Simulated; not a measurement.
# CaO/NaH: short-period superlattices

How do the layer thicknesses change the gap of CaO/NaH? The crystals are CaO rock salt(001) and NaH rock salt(001), on a common net of side 3.419 Å (+0.1 % and -0.1 % against typed lattice constants near PBE's). Layer spacings come from each crystal relaxed along the normal on that net, and the joins take the mean spacing. The stacks are then relaxed. The first steps treat the bulk crystals alone. LDA has lattice constants of its own, so the true strain differs.

Calculated with an electronic-structure code; LDA DFT, plane waves, PAW files, in the first sound run; inputs show where later runs differ.

### 1. The structure

It takes space group I4/mmm (No. 139, tetragonal). The conventional cell has a = 3.419 Å, b = 3.419 Å, c = 4.826 Å, α = 90.00°, β = 90.00°, γ = 90.00°. Nearest to O lie 6 Ca at 2.41 to 2.42 Å. Nearest to Ca lie 6 O at 2.41 to 2.42 Å. Farther neighbours and most contacts between anions are not listed.

### 2. Relaxing along the normal, strain 0.0011, crystal CaO rock salt(001)

The crystal is held to the common net and relaxed along the normal.

input.yaml

```yaml
crystal:
  lattice:
    - [3.419, 0.0, 0.0]
    - [0.0, 3.419, 0.0]
    - [0.0, 0.0, 4.8263626812]
  atoms:
    - { symbol: O, position: [0.0, 0.0, 0.0] }
    - { symbol: Ca, position: [0.5, 0.5, 0.0] }
    - { symbol: O, position: [0.5, 0.5, 0.5] }
    - { symbol: Ca, position: [0.0, 0.0, 0.5] }
kpoints:
  mp_grid: { grid: [8, 8, 6] }
scf:
  occupations: { method: fixed }
  max_iter: 120
hamiltonian:
  xc: lda
output: {}
relax:
  f_tol: 0.01
  max_steps: 40
  cell: { fix: [a, b, angles] }
```

Launch:

```
$ dft run input.yaml --threads 4 --pin off --max-ram 10240MiB --backend cpu --events-out ev --progress --plain --runs-dir out
```

Numbers of over 12 decimals in the logs are rounded to 6 here.

Output:

```text
Engine: dft, aarch64-unknown-linux-gnu
Pseudopotentials: kind: paw
Pseudopotential: O, paw, valence charge 6, recommended cutoff 420 eV (normal), O.paw
Pseudopotential: Ca, paw, valence charge 10, recommended cutoff 420 eV (normal), Ca.paw
Functional definition: SPW92
  exchange = slater_x
  correlation = pw_c
Crystal: 4 atoms, lattice volume = 56.418 Å³
Basis set: ecut = 420 eV, 1093 PW (Γ)
Bands: 20, of which v1, the nominal top of the filled ones, is band 16 counted from 1 (15 counted from 0)
Symmetry: 32 space group operations
Space group: I4/mmm (ITA 139), of the structure as read, at distance tolerance 3.8e-5 Å
k-points: 60 of 384
Non-local potential: O, projectors of the file, l = 0: 2, l = 1: 2, l = 2: 1
Non-local potential: Ca, projectors of the file, l = 0: 3, l = 1: 2, l = 2: 2
PAW form: soft (Blöchl's): semilocal exchange-correlation on the pseudo side does not see the compensation charge
PAW frozen core: O, regenerated for the run's functional, and the local potential with it (the file was generated under x = pbe(κ = 0.804, μ = 0.219515), c = pbe(β = 0.066725))
PAW frozen core: Ca, regenerated for the run's functional, and the local potential with it (the file was generated under x = pbe(κ = 0.804, μ = 0.219515), c = pbe(β = 0.066725))
PAW one-centre angular grid: O, 110 points (default); XC on 64 Gauss nodes
PAW one-centre angular grid: Ca, 110 points (default); XC on 64 Gauss nodes
Initial density: superposition of atomic densities (neutral atoms: chi_scale 0, normalization atom), corrected by the library's trained network
Initial wavefunctions: pseudopotential atomic-orbital guess
Functional: x = slater, c = lda
SCF iter   1: F=—  HF=-4663.196518 eV  |F-HF|=—  |Δ(HF+E_count)|=         —  Δρ=1.63e-2  dr2=1.47e-1  ethr=1.77e-3  ⟨swp⟩=4.0  Hψ=5298  notcnv=0  defer=87
preconditioner: auto → none  [insulator: Δε(μ)=3.227 eV  Ē_g=16.705 eV  n_scr=14 (ndim 8)  ℏωp=26.2 eV  f_vac=0.000  ε∞_Penn≈3.5]
SCF iter   2: F=—  HF=-4663.183228 eV  |F-HF|=—  |Δ(HF+E_count)|=   1.33e-2  Δρ=1.50e-2  dr2=1.00e-1  ethr=4.59e-4  ⟨swp⟩=2.1  Hψ=2300  notcnv=0  defer=99
SCF iter   3: F=—  HF=-4663.159178 eV  |F-HF|=—  |Δ(HF+E_count)|=   2.40e-2  Δρ=2.41e-3  dr2=2.09e-3  ethr=3.14e-4  ⟨swp⟩=2.2  Hψ=1776  notcnv=0  defer=115
SCF iter   4: F=—  HF=-4663.158533 eV  |F-HF|=—  |Δ(HF+E_count)|=   6.45e-4  Δρ=6.14e-4  dr2=6.70e-5  ethr=6.53e-6  ⟨swp⟩=2.1  Hψ=1709  notcnv=0  defer=118
SCF iter   5: F=—  HF=-4663.158510 eV  |F-HF|=—  |Δ(HF+E_count)|=   2.33e-5  Δρ=9.44e-5  dr2=4.06e-6  ethr=2.09e-7  ⟨swp⟩=2.0  Hψ=1672  notcnv=0  defer=86
SCF iter   6: F=-4663.158509 eV  HF=-4663.158509 eV  |F-HF|=2.53e-8  |Δ(HF+E_count)|=   7.87e-7  Δρ=9.31e-6  dr2=3.61e-8  ethr=3.13e-10  ⟨swp⟩=3.0  Hψ=4771  notcnv=0
SCF 1 converged in 6 iterations: F = -4663.158509 eV  dr2 = 3.61e-8
  greatest PAW one-centre occupation: 0.996 electrons in one spin orbital (limit 2), on the Ca atom at site 3 (counted from 0), in its partial waves of l = 0
relax step   1: F+E_penalty+E_count = -4663.15850901 eV  Δ(F+E_penalty+E_count) = +0.000e0 eV  max|allowed force component| = 8.517e-30 eV/Å  Δτ_max = 0.0000 Å  P = -8.494 GPa  Ω = 56.418 Å³  fix = [a, b, alpha, beta, gamma]  reactions: a -8.569, b -8.569 GPa  (6 SCF iters, dr2 threshold 1.00e-7 eV, accepted)
Crystal: 4 atoms, lattice volume = 54.602 Å³
Basis set: ecut = 420 eV, 1067 PW (Γ)
Initial density: handed on by an earlier stage of this run
Initial wavefunctions: those handed on with the density
iter 1 solved again at ethr=1.71e-5 eV; its pass at ethr=3.10e-3 eV (dr2=5.47e-3 eV) is discarded
SCF iter   1: F=—  HF=-4663.223515 eV  |F-HF|=—  |Δ(HF+E_count)|=         —  Δρ=3.87e-3  dr2=5.96e-3  ethr=1.71e-5  ⟨swp⟩=2.4  Hψ=6734  notcnv=0  defer=56
automatic band count: iteration 1 solves 19 bands in place of 20: the levels show a gap, and the empty bands left out lie too high to hold charge; the band table lists the bands solved (type scf.n_extra_bands for more)
preconditioner: auto → none  [insulator: Δε(μ)=3.385 eV  Ē_g=16.591 eV  n_scr=14 (ndim 8)  ℏωp=26.6 eV  f_vac=0.000  ε∞_Penn≈3.6]
SCF iter   2: F=—  HF=-4663.221289 eV  |F-HF|=—  |Δ(HF+E_count)|=   2.23e-3  Δρ=1.58e-3  dr2=9.87e-4  ethr=1.71e-5  ⟨swp⟩=3.0  Hψ=2164  notcnv=0  defer=59
SCF iter   3: F=—  HF=-4663.221122 eV  |F-HF|=—  |Δ(HF+E_count)|=   1.67e-4  Δρ=1.31e-3  dr2=8.31e-4  ethr=3.09e-6  ⟨swp⟩=2.1  Hψ=1750  notcnv=0  defer=59
SCF iter   4: F=—  HF=-4663.220934 eV  |F-HF|=—  |Δ(HF+E_count)|=   1.88e-4  Δρ=1.88e-4  dr2=8.70e-6  ethr=2.60e-6  ⟨swp⟩=2.0  Hψ=1694  notcnv=0  defer=52
SCF iter   5: F=—  HF=-4663.220936 eV  |F-HF|=—  |Δ(HF+E_count)|=   2.29e-6  Δρ=4.54e-5  dr2=3.55e-7  ethr=1.25e-9  ⟨swp⟩=3.0  Hψ=4609  notcnv=0
SCF iter   6: F=-4663.220936 eV  HF=-4663.220936 eV  |F-HF|=1.81e-9  |Δ(HF+E_count)|=   8.67e-8  Δρ=3.07e-6  dr2=2.82e-9  ethr=1.11e-9  ⟨swp⟩=2.4  Hψ=3559  notcnv=0
SCF 2 converged in 6 iterations: F = -4663.220936 eV  dr2 = 2.82e-9
relax step   2: F+E_penalty+E_count = -4663.22093643 eV  Δ(F+E_penalty+E_count) = -6.243e-2 eV  max|allowed force component| = 8.209e-30 eV/Å  Δτ_max = 0.0000 Å  P = -4.838 GPa  Ω = 54.602 Å³  energy of the carried Pulay correction = +6.772e-3 eV  fix = [a, b, alpha, beta, gamma]  reactions: a -6.769, b -6.769 GPa  (6 SCF iters, dr2 threshold 4.00e-7 eV, accepted)
Crystal: 4 atoms, lattice volume = 54.362 Å³
iter 1 solved again at ethr=2.57e-7 eV; its pass at ethr=3.10e-3 eV (dr2=8.22e-5 eV) is discarded
SCF iter   1: F=—  HF=-4663.222461 eV  |F-HF|=—  |Δ(HF+E_count)|=         —  Δρ=5.75e-4  dr2=1.27e-4  ethr=2.57e-7  ⟨swp⟩=2.5  Hψ=5949  notcnv=0  defer=53
automatic band count: iteration 1 solves 19 bands in place of 20: the levels show a gap, and the empty bands left out lie too high to hold charge; the band table lists the bands solved (type scf.n_extra_bands for more)
preconditioner: auto → none  [insulator: Δε(μ)=3.325 eV  Ē_g=16.593 eV  n_scr=14 (ndim 8)  ℏωp=26.6 eV  f_vac=0.000  ε∞_Penn≈3.6]
SCF iter   2: F=—  HF=-4663.222414 eV  |F-HF|=—  |Δ(HF+E_count)|=   4.68e-5  Δρ=2.43e-4  dr2=2.38e-5  ethr=2.57e-7  ⟨swp⟩=2.0  Hψ=1624  notcnv=0  defer=53
SCF iter   3: F=—  HF=-4663.222413 eV  |F-HF|=—  |Δ(HF+E_count)|=   9.27e-7  Δρ=2.54e-4  dr2=3.10e-5  ethr=7.42e-8  ⟨swp⟩=2.7  Hψ=1978  notcnv=0  defer=54
SCF iter   4: F=-4663.222406 eV  HF=-4663.222406 eV  |F-HF|=3.71e-8  |Δ(HF+E_count)|=   7.12e-6  Δρ=2.79e-5  dr2=1.69e-7  ethr=1.25e-9  ⟨swp⟩=3.2  Hψ=4796  notcnv=0
SCF 3 converged in 4 iterations: F = -4663.222406 eV  dr2 = 1.69e-7
relax step   3: F+E_penalty+E_count = -4663.22240617 eV  Δ(F+E_penalty+E_count) = -1.470e-3 eV  max|allowed force component| = 3.501e-30 eV/Å  Δτ_max = 0.0000 Å  P = -4.260 GPa  Ω = 54.362 Å³  energy of the carried Pulay correction = +7.685e-3 eV  fix = [a, b, alpha, beta, gamma]  reactions: a -6.513, b -6.513 GPa  (4 SCF iters, dr2 threshold 4.00e-7 eV, accepted)
[...]
relax step   4: F+E_penalty+E_count = -4663.22226399 eV  Δ(F+E_penalty+E_count) = +1.422e-4 eV  max|allowed force component| = 8.973e-30 eV/Å  Δτ_max = 0.0000 Å  P = -4.375 GPa  Ω = 54.409 Å³  energy of the carried Pulay correction = +7.507e-3 eV  fix = [a, b, alpha, beta, gamma]  reactions: a -6.563, b -6.563 GPa  (4 SCF iters, dr2 threshold 1.51e-7 eV, accepted)
[...]
relax step   5: F+E_penalty+E_count = -4663.21677413 eV  Δ(F+E_penalty+E_count) = +5.490e-3 eV  max|allowed force component| = 7.322e-30 eV/Å  Δτ_max = 0.0000 Å  P = -4.547 GPa  Ω = 54.409 Å³  fix = [a, b, alpha, beta, gamma]  reactions: a -6.674, b -6.674 GPa  stress off target by 2.94e-1 GPa on what of the cell is left free  SCF on the basis re-selected at this cell (its energy is not comparable with the rows above)  (6 SCF iters)
[...]
relax step   6: F+E_penalty+E_count = -4663.21704082 eV  Δ(F+E_penalty+E_count) = -2.667e-4 eV  max|allowed force component| = 3.229e-30 eV/Å  Δτ_max = 0.0000 Å  P = -4.409 GPa  Ω = 54.352 Å³  energy of the carried Pulay correction = +2.153e-4 eV  fix = [a, b, alpha, beta, gamma]  reactions: a -6.615, b -6.615 GPa  (4 SCF iters, dr2 threshold 2.15e-7 eV, accepted)
iter 1 solved again at ethr=1.16e-6 eV; its pass at ethr=3.10e-3 eV (dr2=3.71e-4 eV) is discarded
SCF iter   1: F=—  HF=-4663.216786 eV  |F-HF|=—  |Δ(HF+E_count)|=         —  Δρ=1.43e-5  dr2=2.72e-8  ethr=1.16e-6  ⟨swp⟩=2.4  Hψ=8099  notcnv=0  defer=114
eigensolver tolerance schedule: the retry pair's looser diagonalisation over-reported the residual by 13644.66 of it (diagonalisation noise at an unbounded share of the residual, at the tolerance the schedule requests for it); recorded, not acted on — ethr = c·dr2/N_el stays at c = 1.0e-1
preconditioner: auto → none  [insulator: Δε(μ)=3.317 eV  Ē_g=16.908 eV  n_scr=14 (ndim 8)  ℏωp=26.7 eV  f_vac=0.000  ε∞_Penn≈3.5]
SCF iter   2: F=—  HF=-4663.216785 eV  |F-HF|=—  |Δ(HF+E_count)|=   1.00e-6  Δρ=7.27e-6  dr2=1.80e-8  ethr=8.51e-11  ⟨swp⟩=2.9  Hψ=2404  notcnv=0  defer=74
SCF iter   3: F=—  HF=-4663.216785 eV  |F-HF|=—  |Δ(HF+E_count)|=   1.95e-9  Δρ=4.50e-6  dr2=3.01e-9  ethr=5.63e-11  ⟨swp⟩=2.0  Hψ=1636  notcnv=0  defer=74
SCF iter   4: F=—  HF=-4663.216785 eV  |F-HF|=—  |Δ(HF+E_count)|=  4.64e-11  Δρ=1.86e-6  dr2=4.08e-10  ethr=9.41e-12  ⟨swp⟩=2.1  Hψ=1516  notcnv=0  defer=74
SCF iter   5: F=-4663.216785 eV  HF=-4663.216785 eV  |F-HF|=1.82e-12  |Δ(HF+E_count)|=  5.55e-11  Δρ=4.43e-7  dr2=2.32e-11  ethr=1.00e-12  ⟨swp⟩=2.7  Hψ=4127  notcnv=0
SCF 7 converged in 5 iterations: F = -4663.216785 eV  dr2 = 2.32e-11
relax step   7: F+E_penalty+E_count = -4663.21678530 eV  Δ(F+E_penalty+E_count) = +2.555e-4 eV  max|allowed force component| = 6.594e-30 eV/Å  Δτ_max = 0.0000 Å  P = -4.413 GPa  Ω = 54.352 Å³  fix = [a, b, alpha, beta, gamma]  reactions: a -6.616, b -6.616 GPa  stress off target by 5.95e-3 GPa on what of the cell is left free  SCF on the basis re-selected at this cell (its energy is not comparable with the rows above)  (5 SCF iters)
basis re-selected at this cell: Δ(F+E_penalty+E_count) = +2.555e-4 eV, ΔP = -0.004 GPa vs the last step (what re-selecting the basis moved, of the pressure what is left beyond the Pulay correction that the steps carried, after the strain that the cell walked since its last selection, with what the two solves' SCF thresholds leave and, on support functions, any second-order correction that the steps lacked; it is no m [...]
SCF converged after 5 iterations
Free energy (F): -4663.216785 eV
Harris-Foulkes:  -4663.216785 eV  (|F-HF|=1.82e-12)
Internal energy: -4663.216785 eV  (E = F + TS)
E sigma→0 (E₀):  -4663.216785 eV
Fermi energy:    7.598376 eV
--- Per-component energies (eV) ---
  E_band       = -200.175710
  E_kinetic    = 908.944048
  E_local      = -1765.551133  (includes V_loc(G=0)·N_el)
  E_nonlocal   = 233.687705
  E_hartree    = 579.928893
  E_xc         = -419.645791
  E_vxc        = -532.010659  (∫ρ·V_xc dr)
  E_paw        = -1926.517082  (= ΣΔE_a)
  E_vpaw       = -205.108449  (= ΣTr[D̂ρ^β])
  E_aug_tail   = 0.004879  (compensation charges beyond the density's cutoff)
  E_ewald      = -2274.828479
  E_core_change = 0.760175  (= ΣΔE_core)
  E_smearing   = -0.000000  (= −TS)
  E_closure    = -0.000000  (closes the sum)
  Σ components = -4663.216785   (vs F -4663.216785, Δ=0.00e0)
--- Forces (eV/Å), atoms counted from 1 ---
  atom   1  O      0.00000000     0.00000000     0.00000000
  atom   2  Ca     0.00000000     0.00000000     0.00000000
  atom   3  O      0.00000000     0.00000000    -0.00000000
  atom   4  Ca    -0.00000000     0.00000000     0.00000000
  max |Σ_I F_I| component: 7.35e-30 eV/Å
--- Stress (GPa, compression-positive) ---
       -6.616147       0.000000       0.000000
        0.000000      -6.616147       0.000000
        0.000000       0.000000      -0.005945
  P = ⅓ Tr σ = -4.4127 GPa (-44.127 kbar)
--- Relaxed structure (5 steps of the walk, 5 accepted, 2 SCFs on fresh bases) ---
  F+E_penalty+E_count = -4663.21678530 eV   max|allowed force component| = 6.594e-30 eV/Å   (the final SCF, on the basis selected at the relaxed cell)
  cell:  # Å, volume = 54.3522 Å³
    - [3.419, 0, 0.0]
    - [0, 3.419, 0.0]
    - [0.0, 0.0, 4.649633]
  atoms:
    - { symbol: O, position: [0, 0, 0.0] }
    - { symbol: Ca, position: [0.5, 0.5, 0.0] }
    - { symbol: O, position: [0.5, 0.5, 0.500000] }
    - { symbol: Ca, position: [0, 0, 0.500000] }
```

The job ended after 4.8 s (4 threads of Arm Neoverse V1, shared host; peak memory 0.35 GiB; 17 s of CPU time).

Step by step:

```csv
step,energy less that of the first step (eV),largest force component (eV/Å),pressure (GPa),volume (Å³)
1,0.0000,0.0000,-8.49,56.42
2,-0.0624,0.0000,-4.84,54.60
3,-0.0639,0.0000,-4.26,54.36
4,-0.0638,0.0000,-4.37,54.41
5*,-0.0583,0.0000,-4.55,54.41
6,-0.0585,0.0000,-4.41,54.35
7*,-0.0583,0.0000,-4.41,54.35
```

Relaxation steps marked * repeat the geometry before them on a plane-wave basis chosen anew for their cell, so energy and pressure can jump there.

Forces are held to the 32 operations that the run works with; a distortion that breaks them can't arise in this run.

| conventional cell, symmetrised | before | after | change |
| --- | --- | --- | --- |
| a (Å) | 3.419 | 3.419 | +0.0 % |
| b (Å) | 3.419 | 3.419 | +0.0 % |
| c (Å) | 4.826 | 4.650 | -3.7 % |
| volume (Å³/atom) | 14.10 | 13.59 | -3.7 % |

The relaxed structure:

```xyz
4
Lattice="3.4190 0.0000 0.0000 0.0000 3.4190 0.0000 0.0000 0.0000 4.6496" Properties=species:S:1:pos:R:3 pbc="T T T"
O     0.0000    0.0000    0.0000
Ca    1.7095    1.7095    0.0000
O     1.7095    1.7095    2.3248
Ca    0.0000    0.0000    2.3248
```

Numbers from this step:

```yaml
free_energy: -4663.2168 eV
fermi_energy: 7.598 eV
pressure: -4.413 GPa
```

### 3. The bulk crystal and its band edges, strain 0.0011, crystal CaO rock salt(001)

The band edges of this cell are searched, off the mesh as well.

input.yaml, as its differences from that of step 2:

```diff
@@ -4,3 +4,3 @@
     - [0.0, 3.419, 0.0]
-    - [0.0, 0.0, 4.8263626812]
+    - [0.0, 0.0, 4.6496327821]
   atoms:
@@ -12,2 +12,3 @@
   mp_grid: { grid: [8, 8, 6] }
+  band_path: { path: [VBM, CBM], npoints: 24 }
 scf:
@@ -17,6 +18,7 @@
   xc: lda
-output: {}
-relax:
-  f_tol: 0.01
-  max_steps: 40
-  cell: { fix: [a, b, angles] }
+output:
+  eigenvalues: true
+checkpoint:
+  write: CaO.run
+  compress: false
+  write_wavefunctions: false
```

Output:

```text
[...]
Crystal: 4 atoms, lattice volume = 54.352 Å³
Basis set: ecut = 420 eV, 1067 PW (Γ)
Bands: 20, of which v1, the nominal top of the filled ones, is band 16 counted from 1 (15 counted from 0)
Symmetry: 32 space group operations
[...]
k-points: 60 of 384
[...]
SCF iter   1: F=—  HF=-4663.255325 eV  |F-HF|=—  |Δ(HF+E_count)|=         —  Δρ=1.68e-2  dr2=1.48e-1  ethr=1.77e-3  ⟨swp⟩=4.1  Hψ=5364  notcnv=0  defer=85
[...]
SCF iter   6: F=-4663.216785 eV  HF=-4663.216785 eV  |F-HF|=9.66e-9  |Δ(HF+E_count)|=   5.64e-7  Δρ=7.45e-6  dr2=1.86e-8  ethr=3.13e-10  ⟨swp⟩=4.6  Hψ=5540  notcnv=0
SCF 1 converged in 6 iterations: F = -4663.216785 eV  dr2 = 1.86e-8
[...]
NSCF: frozen V_eff on 40 k-points
[...]
SCF converged after 6 iterations
Free energy (F): -4663.216785 eV
[...]
Internal energy: -4663.216785 eV  (E = F + TS)
E sigma→0 (E₀):  -4663.216785 eV
Fermi energy:    7.598288 eV
[...]
--- Band table (eV; the first three rows and the last of 60) ---
  k-point 0: bands = [... 12 lower, 7.0793, 7.4856, 7.4856, 7.5983, 10.9149, 12.2039, 13.6180, 13.6180]
  k-point 1: bands = [... 12 lower, 7.0727, 7.1075, 7.4109, 7.4109, 11.0567, 12.5271, 13.5905, 13.9257]
  k-point 2: bands = [... 12 lower, 7.0738, 7.0738, 7.2553, 7.2553, 11.4700, 12.8871, 13.1732, 14.7201]
  k-point 59: bands = [... 12 lower, 6.3618, 6.3618, 6.3618, 6.3618, 13.9984, 13.9984, 13.9984, 13.9984]
```

It took 1.8 s on 4 threads; peak memory 0.33 GiB; 6.3 s of CPU time.

Reading the cycles: dr2 is the Hartree energy of the density residual (eV), the measure of convergence; HF is the Harris–Foulkes estimate of the energy, which meets the free energy F at convergence.

This step gave:

- gap on the k-mesh: 3.317 eV
- gap on path: 3.317 eV, by band count; negative where bands overlap
- edge places on path: 0, 0 1/A along the path

Levels at VBM (eV): -1.21, -0.52, -0.52, -0.11, -0.11, 0.00, 3.32, 4.61, 6.02, 6.02.

The searched edges give 3.32 eV, as on the mesh.

(Part 1 of 5 ends here.)

[Logs are printed without paths, hosts, clocks, repeated set-up lines and the standing remarks that a program may print on its own settings, such as how far it seeks lower states.]

[Hosts, paths, dates, database ids (printed as entryN), source tags and the programs' standing remarks are cut or masked in the printed files.]
